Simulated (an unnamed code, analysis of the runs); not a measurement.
# Scatterers in a linear Co chain, part 5 of 5

Which defect blocks the current most, and in which spin?

unnamed code; DFT RPBE, plane waves, PAW; relaxation of a chain's period (the session's first sound run).

So far, conductance of the junction (G₀): step 4 (the open system, 14 atoms) 2.44; step 7 (the open system, 15 atoms) 0.619; step 10 (transmission, 14 atoms) 0.912.

## (11) Conductance and thermopower from T(E), 14 atoms (run 2)

This step: Landauer integrals over the computed T(E), interpolated linearly between its energies (analysis of the runs above).

Numbers from this step:

```yaml
conductance_at_300_k_interpolated_from_t_e: 0.9114 G₀
thermopower_at_300_k: -0.2270 μV/K
lorenz_number_over_l0: 1.019
spin_polarisation_of_the_transmission: -6.762 %
```

T(E) held rigid; rough near sharp steps of T(E). The conductance at 300 K by shift of the leads' level:

```tsv
shift of the leads' level (eV)	conductance at 300 K (G₀)
-1.65	0.901
-1.55	0.944
-1.40	0.980
-1.30	0.985
-1.20	0.963
-1.10	0.938
-0.95	0.902
-0.85	1.50
-0.75	1.24
-0.65	1.10
-0.50	1.07
-0.40	1.05
-0.30	1.02
-0.15	0.951
-0.05	0.916
0.05	0.920
0.15	0.984
0.30	1.16
0.40	1.28
0.50	1.37
0.65	1.44
0.75	1.39
0.85	1.30
0.95	1.25
1.10	1.13
1.20	0.479
1.30	0.392
1.40	0.368
1.55	0.339
1.65	0.323
```

T(E) held rigid; rough near sharp steps of T(E). Thermopower at 300 K against shift of the leads' level:

```tsv
shift of the leads' level (eV)	thermopower at 300 K (μV/K)
-1.65	-1.24
-1.55	-3.09
-1.45	-1.38
-1.40	-0.773
-1.30	0.228
-1.20	2.55
-1.10	3.79
-1.05	6.90
-0.95	-27.7
-0.85	-10.7
-0.75	16.6
-0.65	3.58
-0.60	1.60
-0.50	1.09
-0.40	1.67
-0.30	2.57
-0.20	3.65
-0.15	3.58
-0.05	1.42
0.05	-2.71
0.15	-6.81
0.20	-8.06
0.30	-8.12
0.40	-6.06
0.50	-3.96
0.60	-1.58
0.65	0.196
0.75	4.15
0.85	4.74
0.95	-0.273
1.05	6.76
1.10	36.8
1.20	44.4
1.30	6.73
1.40	4.23
1.45	4.04
1.55	3.77
1.65	3.49
```

The two levels move by half the bias each and T(E) is held rigid. Current from the zero-bias T(E) against bias:

```tsv
bias (V)	current from the zero-bias T(E) (μA)
0.000	0
0.100	7.08
0.200	14.3
0.300	21.6
0.400	29.3
0.500	37.2
0.600	45.5
0.700	54.1
0.800	63.1
0.900	72.2
1.000	81.6
1.100	91.1
1.200	101
1.300	111
1.400	120
1.500	131
1.600	141
1.700	152
1.800	162
1.900	171
2.000	179
```

The thermopower is -0.227 μV/K. The Lorenz ratio is 1.02, where the Wiedemann-Franz law gives 1. Moving the level by up to 0.1 eV either way gives -5.0 to 2.8 μV/K.

## (12) The same system on other settings

This step: DFT RPBE, plane waves, PAW; transmission of a junction in a chain; changed: output.transmission.e_range = [-0.1, 0.1], output.transmission.de = 0.1 (unnamed code).

System of this step: linear Co chain, one atom moved sideways, not relaxed. The cell holds 14 atoms: 14 Co. Cell: a = 7.500 Å, b = 7.500 Å, c = 31.665 Å, α = 90.0°, β = 90.0°, γ = 90.0°. Regions: held atoms, 8 atoms (8 Co); free atoms, 6 atoms (6 Co). Vacuum lies along a and b. The structure's axis is c.

The atoms of the transmission run (one atom moved sideways, not relaxed) are kept and the input is varied, to see whether the result depends on it. The ELF is not written this time.

input.yaml

```yaml
crystal:
  lattice:
    - [7.5, 0.0, 0.0]
    - [0.0, 7.5, 0.0]
    - [0.0, 0.0, 31.6649639821]
  atoms:
    - { symbol: Co, position: [0.5, 0.5, 0.0], spin: 2.1 }
    - { symbol: Co, position: [0.5, 0.5, 0.071428571], spin: 2.1 }
    - { symbol: Co, position: [0.5, 0.5, 0.142857143], spin: 2.1 }
    - { symbol: Co, position: [0.5, 0.5, 0.214285714], spin: 2.1 }
    - { symbol: Co, position: [0.5, 0.5, 0.285714286], spin: 2.1 }
    - { symbol: Co, position: [0.5, 0.5, 0.357142857], spin: 2.1 }
    - { symbol: Co, position: [0.5, 0.5, 0.428571429], spin: 2.1 }
    - { symbol: Co, position: [0.553333333, 0.5, 0.5], spin: 2.1 }
    - { symbol: Co, position: [0.5, 0.5, 0.571428571], spin: 2.1 }
    - { symbol: Co, position: [0.5, 0.5, 0.642857143], spin: 2.1 }
    - { symbol: Co, position: [0.5, 0.5, 0.714285714], spin: 2.1 }
    - { symbol: Co, position: [0.5, 0.5, 0.785714286], spin: 2.1 }
    - { symbol: Co, position: [0.5, 0.5, 0.857142857], spin: 2.1 }
    - { symbol: Co, position: [0.5, 0.5, 0.928571429], spin: 2.1 }
magnetization:
  spin_polarized: true
kpoints:
  mp_grid: { grid: [1, 1, 4] }
scf:
  occupations: { method: fermi_dirac, width: 0.05 }
hamiltonian:
  xc: rpbe
output:
  transmission:
    e_range: [-0.1, 0.1]
    de: 0.1
    kmesh: [1, 1]
    reduced_basis: true
    leads: [[13, 0]]
  dos: { projected: true, e_range: [-4, 3] }
  write_potential: true
  write_density: true
  volumetric_format: npy
```

Run with:

```sh
dft run input.yaml --threads 4 --pin off --max-ram 8192MiB --backend cpu --events-out ev --progress --plain --runs-dir out
```

Numbers of over 12 decimals in the logs are rounded to 6 here.

Log:

```text
[...]
Crystal: 14 atoms, lattice volume = 1781.154 Å³
Basis set: ecut = 420 eV, 34801 PW (Γ)
Bands: 161, of which v1, the nominal top of the filled ones, is band 119 counted from 1 (118 counted from 0)
Symmetry: 4 space group operations
[...]
k-points: 3 of 4
[...]
Starting moments: Σ|m| = 29.4 μB on 14 of 14 sites
[...]
SCF iter   1: F=—  HF=-71781.269575 eV  |F-HF|=—  |Δ(HF+E_count)|=         —  Δρ=3.23e-2 (↑3.23e-2 ↓9.05e-3)  dr2=2.00e1  dr2_m=4.75e0  M=33.168 μB ∫|m|=33.305 μB  β_m=0.30  ethr=3.10e-3  ⟨swp⟩=7.5  Hψ=3951  notcnv=0  defer=33
[...]
SCF iter  18: F=-71796.490916 eV  HF=-71796.490916 eV  |F-HF|=1.82e-9  |Δ(HF+E_count)|=   1.02e-8  Δρ=5.67e-7 (↑8.30e-8 ↓5.67e-7)  dr2=3.82e-9  dr2_m=1.33e-9  M=31.544 μB ∫|m|=32.038 μB  ethr=1.71e-11  ⟨swp⟩=13.8  Hψ=4241  notcnv=0
SCF 1 converged in 18 iterations: F = -71796.490916 eV  dr2 = 3.82e-9
[...]
transmission: 80 of 480 steps passed
transmission: 120 of 480 steps passed
[...]
transmission: 480 of 480 steps passed
Symmetry: 2 space group operations
[...]
SCF iter   4: F=—  HF=-71796.490918 eV  |F-HF|=—  |Δ(HF+E_count)|=   6.44e-4  Δρ=8.92e-5 (↑2.76e-5 ↓8.92e-5)  dr2=3.32e-4  dr2_m=2.51e-5  M=31.542 μB ∫|m|=32.040 μB  ethr=4.20e-7  ⟨swp⟩=1.0  Hψ=2640  notcnv=0
[...]
SCF converged after 18 iterations
Magnetization: 31.5442 μB (134.7721 up, 103.2279 down)
Absolute magnetization: 32.0382 μB (∫|ρ↑−ρ↓|, with the PAW one-centre terms)
[...]
Per-site moments (μB) at R_I (Å): [(2.097318, 0.932986), (2.097524, 0.932986), (2.098222, 0.932986), (2.096996, 0.932986), (2.097653, 0.932986), (2.098760, 0.932986), (2.098120, 0.932986), (2.098653, 0.947463), (2.098120, 0.932986), (2.098760, 0.932986), (2.097653, 0.932986), (2.096996, 0.932986), (2.098222, 0.932986), (2.097524, 0.932986)]
Free energy (F): -71796.490916 eV
[...]
Internal energy: -71796.371487 eV  (E = F + TS)
E sigma→0 (E₀):  -71796.431202 eV
Entropy (-TS):   -0.119429 eV (-8.531 meV/atom)
Fermi energy:    -2.267236 eV
[...]
--- Band table (eV; the first three rows and the last of 6) ---
  k-point 0 ↑: bands = [... 115 lower, -3.9393, -3.9342, -3.9307, -3.9066, -3.8996, -3.8292, -3.8241, -3.6577, ... 38 higher]
  k-point 1 ↑: bands = [... 115 lower, -3.9407, -3.9379, -3.9323, -3.9309, -3.8778, -3.8109, -3.8032, -3.7361, ... 38 higher]
  k-point 2 ↑: bands = [... 115 lower, -3.9394, -3.9379, -3.9352, -3.9332, -3.9326, -3.7936, -3.7834, -3.7209, ... 38 higher]
  k-point 2 ↓: bands = [... 115 lower, -1.5247, -1.5150, -1.5125, -1.5072, -1.5067, -1.4852, -1.4829, -1.4779, ... 38 higher]
--- Transmission ---
  basis      : 497 plane waves across, 40 finite elements along
  points     : 1, standing for a mesh of 1 x 1
[...]
channels       : 1.000000e0 up, 4.000000e0 down
    conductance    : none, the energies end too early or step too widely for 300 K: set another output.transmission.e_range or a lower de, or, where they end at an eighth of basis.ecutwfc, a higher one
  junction   : crystal 0 to crystal 0, 0.44 to 29.84 Å
    transmission   : 9.974708e-1 up, 3.888899e0 down
[...]
```

Wall time 3.1 min (4 threads of INTEL XEON PLATINUM 8581C at 2.30GHz (Emerald Rapids), shared host); peak memory 5.5 GiB.

This step gave:

| Item | Value |
| --- | --- |
| energy at zero smearing | -71796.4312 eV |
| total moment | 31.54 μB |
| absolute moment | 32.04 μB |
| transmission at the energy nearest the Fermi level, spin up | 0.9975 |
| transmission at the energy nearest the Fermi level, spin down | 3.889 |
| step of the lead's Hamiltonian | 4.6 meV |

The transmission by energy, zero at the Fermi level:

```tsv
energy (eV)	spin up	spin down
-0.1000	0.998	3.89
0.0000	0.997	3.89
0.1000	0.997	3.90
```

Open channels of the lead against energy, zero at the Fermi level:

```tsv
energy (eV)	spin up	spin down
-0.1000	1	4
0.0000	1	4
0.1000	1	4
```

It took 3.1 min against 4 min for the run it varies; the program gives no conductance for this window, step and temperature, so that result is lost.

The total moment, absolute moment, transmission at the energy nearest the Fermi level, spin up and transmission at the energy nearest the Fermi level, spin down stay within 0.2 % plus 0.001 of the run it varies.

## (13) What came out

| Quantity | Value |
| --- | --- |
| conductance of the perfect wire | 2.50 G₀ |
| conductance, one atom moved sideways, not relaxed | 2.44 G₀ |
| thermopower, one atom moved sideways, not relaxed | -0.0315 μV/K |
| spin polarisation of T at the Fermi level, one atom moved sideways, not relaxed | -59.2 % |
| conductance, H set into the chain | 0.619 G₀ |
| thermopower, H set into the chain | -4.67 μV/K |
| conductance, two Co replaced by In, 2 periods apart | 0.912 G₀ |
| thermopower, two Co replaced by In, 2 periods apart | -0.227 μV/K |

The lowest conductance comes with H set into the chain (0.619 G₀) and the highest with one atom moved sideways, not relaxed (2.44 G₀). With one atom moved sideways, not relaxed, 98 % of the conductance of that run's own lead (2.50 G₀) is left, so it scatters little at the Fermi level. With H set into the chain, 25 % of the conductance of that run's own lead (2.50 G₀) is left, so it blocks most of the current. With two Co replaced by In, 2 periods apart, 36 % of the conductance of that run's own lead (2.50 G₀) is left. Transport is coherent and elastic here: the atoms are frozen, so scattering by vibrations plays no part. The free region is short: held atoms still bear up to 0.6 eV/Å after a relaxation, and in that cell it isn't centred on the defect. No search over magnetic orders was made; another may lie lower. In 2 runs the program finds the step of the lead's Hamiltonian too large, so longer leads may change the transmission. For the perfect chain only parallel moments were started; its antiparallel and spiral orders were not tested. The lead's cell of one atom keeps the chain straight and evenly spaced; a zigzag or dimerised form may lie lower.

[Logs are printed without paths, hosts, clocks, repeated set-up lines and the standing remarks that a program may print on its own settings, such as how far it seeks lower states.]

[Hosts, paths, dates, database ids (printed as entryN), source tags and the programs' standing remarks are cut or masked in the printed files.]
